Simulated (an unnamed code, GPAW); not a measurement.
# 1T-SnS2 monolayer: simulated STM images

Wanted: filled- and empty-state images of 1T-SnS2 monolayer, with its work function.

Calculated with GPAW 26.7.0 and the unnamed code; unnamed-code plane waves; layer without images along its normal, relaxation of atoms and in-plane cell, in the first sound run; inputs show where later runs differ.

### Step 1. The structure

The cell holds 3 atoms: 2 S and 1 Sn. Its edges and angles: a = 3.700 Å, b = 3.700 Å, c = 17.815 Å, α = 90.0°, β = 90.0°, γ = 120.0°. Vacuum lies along c.

### Step 2. Relaxing the atoms

The atoms are relaxed first, since the surface dipole, and with it the work function, follows the positions of the outer layers.

Contents of input.yaml:

```yaml
crystal:
  lattice:
    - [3.7, 0.0, 0.0]
    - [-1.85, 3.204293994, 0.0]
    - [0.0, 0.0, 17.8151668408]
  atoms:
    - { symbol: S, position: [0.6666666667, 0.3333333333, 0.4490555756] }
    - { symbol: Sn, position: [0.0, 0.0, 0.5] }
    - { symbol: S, position: [0.3333333333, 0.6666666667, 0.5509444244] }
  periodic: [true, true, false]
kpoints:
  mp_grid: { grid: [9, 9, 1] }
hamiltonian:
  xc: pbe
scf:
  occupations: { method: fermi_dirac, width: 0.05 }
relax:
  f_tol: 0.01
  max_steps: 90
  cell: {}
```

On the command line:

```console
$ dft run input.yaml --threads 4 --pin off --max-ram 8192MiB --backend cpu --events-out ev --progress --plain --runs-dir out
```

Numbers of over 12 decimals in the logs are rounded to 6 here.

The log of the run:

```text
Warning: crystal.periodic: the lattice vector that does not repeat stood 0.000° off the slab's normal, 17.815 Å along it as the deck builds it. The run solves the slab on a vector along the normal, 27.430 Å long, with every atom where it was (on the deck's vector they left 16.00 Å outside them, and the widest stretch free of ions among them is 0.91 Å). A fractional position that the run reports is one of the run's ce [...]
crystal.periodic: the lattice vector that does not repeat stood 0.000° off the slab's normal, 17.815 Å along it as the deck builds it. The run solves the slab on a vector along the normal, 27.430 Å long, with every atom where it was (on the deck's vector they left 16.00 Å outside them, and the widest stretch free of ions among them is 0.91 Å). A fractional position that the run reports is one of the run's cell, which [...]
Engine: dft, x86_64-unknown-linux-gnu
Pseudopotentials: kind: paw
Pseudopotential: S, paw, valence charge 6, recommended cutoff 420 eV (normal), S.paw
Pseudopotential: Sn, paw, valence charge 14, recommended cutoff 420 eV (normal), Sn.paw
Functional definition: PBE
  parameter kappa = 0.804
  parameter beta = 0.066725
  exchange = pbe_x(kappa = kappa, mu = beta*pi^2/3)
  correlation = pbe_c(beta = beta)
Crystal: 3 atoms, lattice volume = 325.211 Å³
Basis set: ecut = 420 eV, 6367 PW (Γ), exchange–correlation on 50×50×384 points (8 copies of the dense FFT grid, shifted against one another)
Bands: 17, of which v1, the nominal top of the filled ones, is band 13 counted from 1 (12 counted from 0)
Symmetry: 12 space group operations
Space group: P-3m1 (ITA 164), of the structure as read, at distance tolerance 6.9e-5 Å
k-points: 12 of 81
Non-local potential: S, projectors of the file, l = 0: 2, l = 1: 2, l = 2: 2
Non-local potential: Sn, projectors of the file, l = 0: 2, l = 1: 2, l = 2: 2, l = 3: 2
PAW form: soft (Blöchl's): semilocal exchange-correlation on the pseudo side does not see the compensation charge
PAW one-centre angular grid: S, 110 points (default); XC on 64 Gauss nodes
PAW one-centre angular grid: Sn, 590 points (default); XC on 64 Gauss nodes
Initial density: superposition of atomic densities (neutral atoms: chi_scale 0, normalization atom), corrected by the library's trained network
Initial wavefunctions: pseudopotential atomic-orbital guess
Functional: x = pbe(κ = 0.804, μ = 0.219515), c = pbe(β = 0.066725)
SCF iter   1: F=—  HF=-7825.866740 eV  |F-HF|=—  |Δ(HF+E_count)|=         —  Δρ=2.11e-3  dr2=2.08e-2  ethr=1.77e-3  ⟨swp⟩=14.2  Hψ=2175  notcnv=0
preconditioner: auto → none  [insulator: Δε(μ)=1.723 eV  Ē_g=17.018 eV  σ=0.050 eV  W_gap=1.00  n_scr=14 (ndim 8)  ℏωp=10.5 eV  f_vac=0.786  D(μ)=0.00/eV (n_scr^D=0)  ε∞_Penn≈1.4]
SCF iter   2: F=—  HF=-7825.859182 eV  |F-HF|=—  |Δ(HF+E_count)|=   7.56e-3  Δρ=7.37e-4  dr2=2.37e-3  ethr=7.99e-5  ⟨swp⟩=4.1  Hψ=640  notcnv=0
SCF iter   3: F=—  HF=-7825.858625 eV  |F-HF|=—  |Δ(HF+E_count)|=   5.57e-4  Δρ=3.58e-4  dr2=2.61e-4  ethr=9.11e-6  ⟨swp⟩=3.6  Hψ=425  notcnv=0
SCF iter   4: F=—  HF=-7825.858918 eV  |F-HF|=—  |Δ(HF+E_count)|=   2.92e-4  Δρ=9.37e-5  dr2=1.53e-5  ethr=1.01e-6  ⟨swp⟩=2.9  Hψ=414  notcnv=0
SCF iter   5: F=—  HF=-7825.859081 eV  |F-HF|=—  |Δ(HF+E_count)|=   1.63e-4  Δρ=1.38e-5  dr2=3.71e-7  ethr=5.89e-8  ⟨swp⟩=3.8  Hψ=502  notcnv=0
SCF iter   6: F=-7825.859084 eV  HF=-7825.859084 eV  |F-HF|=9.19e-8  |Δ(HF+E_count)|=   2.88e-6  Δρ=2.76e-6  dr2=9.47e-9  ethr=3.85e-10  ⟨swp⟩=8.7  Hψ=1182  notcnv=0
SCF 1 converged in 6 iterations: F = -7825.859084 eV  dr2 = 9.47e-9
  greatest PAW one-centre occupation: 0.994 electrons in one spin orbital (limit 2), on the Sn atom at site 1 (counted from 0), in its partial waves of l = 2
relax step   1: F+E_penalty+E_count = -7825.85908397 eV  Δ(F+E_penalty+E_count) = +0.000e0 eV  max|allowed force component| = 6.204e0 eV/Å  Δτ_max = 0.0000 Å  P = +25.882 N/m  Ω = 325.211 Å³  fix = [c, alpha, beta]  reactions: c +0.000 N/m  (6 SCF iters, dr2 threshold 1.00e-7 eV, accepted)
Crystal: 3 atoms, lattice volume = 333.564 Å³
Basis set: ecut = 420 eV, 6595 PW (Γ), exchange–correlation on 50×50×384 points (8 copies of the dense FFT grid, shifted against one another)
Initial density: handed on by an earlier stage of this run
Initial wavefunctions: those handed on with the density
iter 1 solved again at ethr=6.34e-4 eV; its pass at ethr=3.10e-3 eV (dr2=1.65e-1 eV) is discarded
SCF iter   1: F=—  HF=-7828.141598 eV  |F-HF|=—  |Δ(HF+E_count)|=         —  Δρ=5.51e-3  dr2=1.64e-1  ethr=6.34e-4  ⟨swp⟩=1.7  Hψ=1992  notcnv=0
preconditioner: auto → none  [insulator: Δε(μ)=1.855 eV  Ē_g=16.520 eV  σ=0.050 eV  W_gap=1.00  n_scr=14 (ndim 8)  ℏωp=10.4 eV  f_vac=0.778  D(μ)=0.00/eV (n_scr^D=0)  ε∞_Penn≈1.4]
SCF iter   2: F=—  HF=-7828.107403 eV  |F-HF|=—  |Δ(HF+E_count)|=   3.42e-2  Δρ=2.55e-3  dr2=2.77e-2  ethr=6.30e-4  ⟨swp⟩=4.2  Hψ=420  notcnv=0
SCF iter   3: F=—  HF=-7828.100654 eV  |F-HF|=—  |Δ(HF+E_count)|=   6.75e-3  Δρ=1.50e-3  dr2=2.93e-3  ethr=1.07e-4  ⟨swp⟩=2.6  Hψ=367  notcnv=0
SCF iter   4: F=—  HF=-7828.100939 eV  |F-HF|=—  |Δ(HF+E_count)|=   2.85e-4  Δρ=2.12e-4  dr2=1.66e-4  ethr=1.13e-5  ⟨swp⟩=2.8  Hψ=392  notcnv=0
SCF iter   5: F=—  HF=-7828.100982 eV  |F-HF|=—  |Δ(HF+E_count)|=   4.25e-5  Δρ=4.98e-5  dr2=7.10e-6  ethr=6.37e-7  ⟨swp⟩=2.9  Hψ=374  notcnv=0
SCF iter   6: F=—  HF=-7828.100982 eV  |F-HF|=—  |Δ(HF+E_count)|=   8.63e-8  Δρ=1.91e-5  dr2=2.29e-6  ethr=2.73e-8  ⟨swp⟩=3.5  Hψ=496  notcnv=0
SCF iter   7: F=-7828.100981 eV  HF=-7828.100981 eV  |F-HF|=8.00e-8  |Δ(HF+E_count)|=   7.89e-7  Δρ=3.91e-6  dr2=9.36e-8  ethr=1.15e-9  ⟨swp⟩=5.2  Hψ=1207  notcnv=0
SCF 2 converged in 7 iterations: F = -7828.100981 eV  dr2 = 9.36e-8
relax step   2: F+E_penalty+E_count = -7828.10098116 eV  Δ(F+E_penalty+E_count) = -2.242e0 eV  max|allowed force component| = 3.759e0 eV/Å  Δτ_max = 0.1916 Å  P = +10.843 N/m  Ω = 333.564 Å³  energy of the carried Pulay correction = -1.049e-3 eV  fix = [c, alpha, beta]  reactions: c +0.000 N/m  (7 SCF iters, dr2 threshold 3.00e-7 eV, accepted)
Crystal: 3 atoms, lattice volume = 333.612 Å³
iter 1 solved again at ethr=4.07e-4 eV; its pass at ethr=3.10e-3 eV (dr2=1.06e-1 eV) is discarded
SCF iter   1: F=—  HF=-7829.201471 eV  |F-HF|=—  |Δ(HF+E_count)|=         —  Δρ=4.95e-3  dr2=9.92e-2  ethr=4.07e-4  ⟨swp⟩=2.1  Hψ=1937  notcnv=0
preconditioner: auto → none  [insulator: Δε(μ)=1.825 eV  Ē_g=16.249 eV  σ=0.050 eV  W_gap=1.00  n_scr=14 (ndim 8)  ℏωp=10.4 eV  f_vac=0.765  D(μ)=0.00/eV (n_scr^D=0)  ε∞_Penn≈1.4]
SCF iter   2: F=—  HF=-7829.182009 eV  |F-HF|=—  |Δ(HF+E_count)|=   1.95e-2  Δρ=2.33e-3  dr2=2.09e-2  ethr=3.82e-4  ⟨swp⟩=3.8  Hψ=415  notcnv=0
SCF iter   3: F=—  HF=-7829.178042 eV  |F-HF|=—  |Δ(HF+E_count)|=   3.97e-3  Δρ=1.32e-3  dr2=3.68e-3  ethr=8.02e-5  ⟨swp⟩=2.9  Hψ=387  notcnv=0
SCF iter   4: F=—  HF=-7829.177894 eV  |F-HF|=—  |Δ(HF+E_count)|=   1.48e-4  Δρ=5.42e-4  dr2=6.59e-4  ethr=1.41e-5  ⟨swp⟩=2.3  Hψ=327  notcnv=0
SCF iter   5: F=—  HF=-7829.177817 eV  |F-HF|=—  |Δ(HF+E_count)|=   7.66e-5  Δρ=1.26e-4  dr2=3.32e-5  ethr=2.53e-6  ⟨swp⟩=3.2  Hψ=366  notcnv=0
SCF iter   6: F=—  HF=-7829.177819 eV  |F-HF|=—  |Δ(HF+E_count)|=   1.41e-6  Δρ=1.73e-5  dr2=5.95e-7  ethr=1.28e-7  ⟨swp⟩=2.8  Hψ=390  notcnv=0
SCF iter   7: F=-7829.177819 eV  HF=-7829.177819 eV  |F-HF|=1.38e-8  |Δ(HF+E_count)|=   1.45e-7  Δρ=2.58e-6  dr2=1.76e-8  ethr=1.15e-9  ⟨swp⟩=7.1  Hψ=1002  notcnv=0
SCF 3 converged in 7 iterations: F = -7829.177819 eV  dr2 = 1.76e-8
  greatest PAW one-centre occupation: 0.993 electrons in one spin orbital (limit 2), on the Sn atom at site 1 (counted from 0), in its partial waves of l = 2
relax step   3: F+E_penalty+E_count = -7829.17781887 eV  Δ(F+E_penalty+E_count) = -1.077e0 eV  max|allowed force component| = 1.744e0 eV/Å  Δτ_max = 0.1946 Å  P = +2.992 N/m  Ω = 333.612 Å³  energy of the carried Pulay correction = -1.055e-3 eV  fix = [c, alpha, beta]  reactions: c +0.000 N/m  (7 SCF iters, dr2 threshold 3.00e-7 eV, accepted)
[...]
relax step   4: F+E_penalty+E_count = -7829.47566506 eV  Δ(F+E_penalty+E_count) = -2.978e-1 eV  max|allowed force component| = 1.452e-1 eV/Å  Δτ_max = 0.2000 Å  P = -0.133 N/m  Ω = 324.845 Å³  energy of the carried Pulay correction = +4.654e-5 eV  fix = [c, alpha, beta]  reactions: c -0.000 N/m  (6 SCF iters, dr2 threshold 3.00e-7 eV, accepted)
[...]
relax step   5: F+E_penalty+E_count = -7829.47767302 eV  Δ(F+E_penalty+E_count) = -2.008e-3 eV  max|allowed force component| = 4.131e-3 eV/Å  Δτ_max = 0.0169 Å  P = -0.040 N/m  Ω = 326.039 Å³  energy of the carried Pulay correction = -1.052e-4 eV  fix = [c, alpha, beta]  reactions: c -0.000 N/m  (5 SCF iters, dr2 threshold 3.00e-7 eV, accepted)
[...]
relax step   6: F+E_penalty+E_count = -7829.47772448 eV  Δ(F+E_penalty+E_count) = -5.145e-5 eV  max|allowed force component| = 3.905e-3 eV/Å  Δτ_max = 0.0000 Å  P = -0.072 N/m  Ω = 326.039 Å³  fix = [c, alpha, beta]  reactions: c -0.000 N/m  stress off target by 7.24e-2 N/m on what of the cell is left free  SCF on the basis re-selected at this cell (its energy is not comparable with the rows above)  (6 SCF iters)
[...]
relax step   7: F+E_penalty+E_count = -7829.47778397 eV  Δ(F+E_penalty+E_count) = -5.949e-5 eV  max|allowed force component| = 3.290e-3 eV/Å  Δτ_max = 0.0013 Å  P = -0.043 N/m  Ω = 325.720 Å³  energy of the carried Pulay correction = +1.690e-5 eV  fix = [c, alpha, beta]  reactions: c -0.000 N/m  (5 SCF iters, dr2 threshold 9.38e-9 eV, accepted)
iter 1 solved again at ethr=8.40e-7 eV; its pass at ethr=3.10e-3 eV (dr2=2.18e-4 eV) is discarded
SCF iter   1: F=—  HF=-7829.477673 eV  |F-HF|=—  |Δ(HF+E_count)|=         —  Δρ=2.02e-6  dr2=7.07e-9  ethr=8.40e-7  ⟨swp⟩=4.4  Hψ=2712  notcnv=0
eigensolver tolerance schedule: the retry pair's looser diagonalisation over-reported the residual by 30902.67 of it (diagonalisation noise at an unbounded share of the residual, at the tolerance the schedule requests for it); recorded, not acted on — ethr = c·dr2/N_el stays at c = 1.0e-1
SCF iter   2: F=—  HF=-7829.477760 eV  |F-HF|=—  |Δ(HF+E_count)|=   8.73e-5  Δρ=1.36e-6  dr2=4.65e-9  ethr=2.72e-11  ⟨swp⟩=5.8  Hψ=835  notcnv=0
SCF iter   3: F=—  HF=-7829.477760 eV  |F-HF|=—  |Δ(HF+E_count)|=   1.43e-9  Δρ=7.84e-7  dr2=1.03e-9  ethr=1.79e-11  ⟨swp⟩=2.2  Hψ=312  notcnv=0
SCF iter   4: F=—  HF=-7829.477760 eV  |F-HF|=—  |Δ(HF+E_count)|=  1.51e-10  Δρ=3.09e-7  dr2=7.35e-10  ethr=3.98e-12  ⟨swp⟩=3.2  Hψ=420  notcnv=0
SCF iter   5: F=—  HF=-7829.477760 eV  |F-HF|=—  |Δ(HF+E_count)|=  1.66e-10  Δρ=1.02e-7  dr2=2.65e-11  ethr=2.83e-12  ⟨swp⟩=2.6  Hψ=320  notcnv=0
SCF iter   6: F=-7829.477760 eV  HF=-7829.477760 eV  |F-HF|=1.55e-11  |Δ(HF+E_count)|=  2.73e-12  Δρ=7.00e-8  dr2=9.65e-12  ethr=1.00e-12  ⟨swp⟩=9.5  Hψ=1308  notcnv=0
SCF 8 converged in 6 iterations: F = -7829.477760 eV  dr2 = 9.65e-12
relax step   8: F+E_penalty+E_count = -7829.47776013 eV  Δ(F+E_penalty+E_count) = +2.384e-5 eV  max|allowed force component| = 3.277e-3 eV/Å  Δτ_max = 0.0000 Å  P = -0.043 N/m  Ω = 325.720 Å³  fix = [c, alpha, beta]  reactions: c -0.000 N/m  stress off target by 4.28e-2 N/m on what of the cell is left free  SCF on the basis re-selected at this cell (its energy is not comparable with the rows above)  (6 SCF iters)
basis re-selected at this cell: Δ(F+E_penalty+E_count) = +2.384e-5 eV, ΔP = -0.000 N/m vs the last step (what re-selecting the basis moved, of the pressure what is left beyond the Pulay correction that the steps carried, after the strain that the cell walked since its last selection, with what the two solves' SCF thresholds leave and, on support functions, any second-order correction that the steps lacked; it is no m [...]
SCF converged after 6 iterations
Free energy (F): -7829.477760 eV
Harris-Foulkes:  -7829.477760 eV  (|F-HF|=1.55e-11)
Internal energy: -7829.477760 eV  (E = F + TS)
E sigma→0 (E₀):  -7829.477760 eV
Entropy (-TS):   -0.000000 eV (-0.000 meV/atom)
Fermi energy:    -6.005542 eV
--- Per-component energies (eV) ---
  E_band       = -458.817751
  E_kinetic    = 399.050373
  E_local      = -29762.334649  (includes V_loc(G=0)·N_el)
  E_nonlocal   = 26.836355
  E_hartree    = 14760.105184
  E_xc         = -574.005732
  E_vxc        = -267.770595  (∫ρ·V_xc dr)
  E_paw        = -5343.126205  (= ΣΔE_a)
  E_vpaw       = -374.809686  (= ΣTr[D̂ρ^β])
  E_aug_tail   = 0.000003  (compensation charges beyond the density's cutoff)
  E_ewald      = 12663.996911
  E_smearing   = -0.000000  (= −TS)
  E_closure    = 0.000000  (closes the sum)
  Σ components = -7829.477760   (vs F -7829.477760, Δ=0.00e0)
--- Forces (eV/Å), atoms counted from 1 ---
  atom   1  S      0.00000000    -0.00000000     0.00327696
  atom   2  Sn    -0.00000000     0.00000000     0.00000000
  atom   3  S     -0.00000000     0.00000000    -0.00327696
  max |Σ_I F_I| component: 3.70e-17 eV/Å
--- 2D stress c σ (N/m, compression-positive) ---
       -0.042790       0.000000      -0.000000
        0.000000      -0.042790      -0.000000
       -0.000000      -0.000000      -0.000000
  P = ½ c Tr σ = -0.0428 N/m
--- Relaxed structure (6 steps of the walk, 6 accepted, 2 SCFs on fresh bases) ---
  F+E_penalty+E_count = -7829.47776013 eV   max|allowed force component| = 3.277e-3 eV/Å   (the final SCF, on the basis selected at the relaxed cell)
  cell:  # Å, volume = 325.7203 Å³
    - [3.702896, 0.0, 0]
    - [-1.851448, 3.206802, 0]
    - [0, 0, 27.430334]
  atoms:
    - { symbol: S, position: [0.666667, 0.333333, 0.270846] }
    - { symbol: Sn, position: [0, 0, 0.324735] }
    - { symbol: S, position: [0.333333, 0.666667, 0.378623] }
```

Elapsed: 10 s, on 4 threads of Intel Xeon Platinum 8375C at 2.90GHz (Ice Lake), shared host; peak memory 0.67 GiB; 31 s of CPU time.

The steps of the relaxation:

```tsv
step	energy less that of the first step (eV)	largest force component (eV/Å)	volume (Å³)
1	0.0000	6.2035	325.21
2	-2.2419	3.7587	333.56
3	-3.3187	1.7444	333.61
4	-3.6166	0.1452	324.85
5	-3.6186	0.0041	326.04
6*	-3.6186	0.0039	326.04
7	-3.6187	0.0033	325.72
8*	-3.6187	0.0033	325.72
```

Relaxation steps marked * repeat the geometry before them on a plane-wave basis chosen anew for their cell, so energy and pressure can jump there.

Forces are held to the 12 operations that the run works with; a distortion that breaks them can't arise in this run.

```tsv
cell as run	before	after	change
a (Å)	3.700	3.703	+0.1 %
b (Å)	3.700	3.703	+0.1 %
```

The atoms that moved most (Å, along periodic axes as changes of fractional coordinates times the final cell, across vacuum about the mean position):

```tsv
atom	dx	dy	dz	length
S3	0.000	0.000	0.571	0.571
S1	0.000	0.000	-0.571	0.571
```

Final coordinates:

```xyz
3
Lattice="3.7029 0.0000 0.0000 -1.8514 3.2068 0.0000 0.0000 0.0000 27.4303" Properties=species:S:1:pos:R:3
S     1.8514    1.0689    7.4294
Sn    0.0000    0.0000    8.9076
S     0.0000    2.1379   10.3858
```

This step gave:

| Item | Value |
| --- | --- |
| free energy | -7829.4778 eV |
| gap by band count | 1.638 eV |
| symmetry operations | 12 |

The relaxation lowered the energy of the cell by 3.62 eV.

(Continued in part 2 of 3.)

[Logs are printed without paths, hosts, clocks, repeated set-up lines and the standing remarks that a program may print on its own settings, such as how far it seeks lower states.]

[Hosts, paths, dates, database ids (printed as entryN), source tags and the programs' standing remarks are cut or masked in the printed files.]
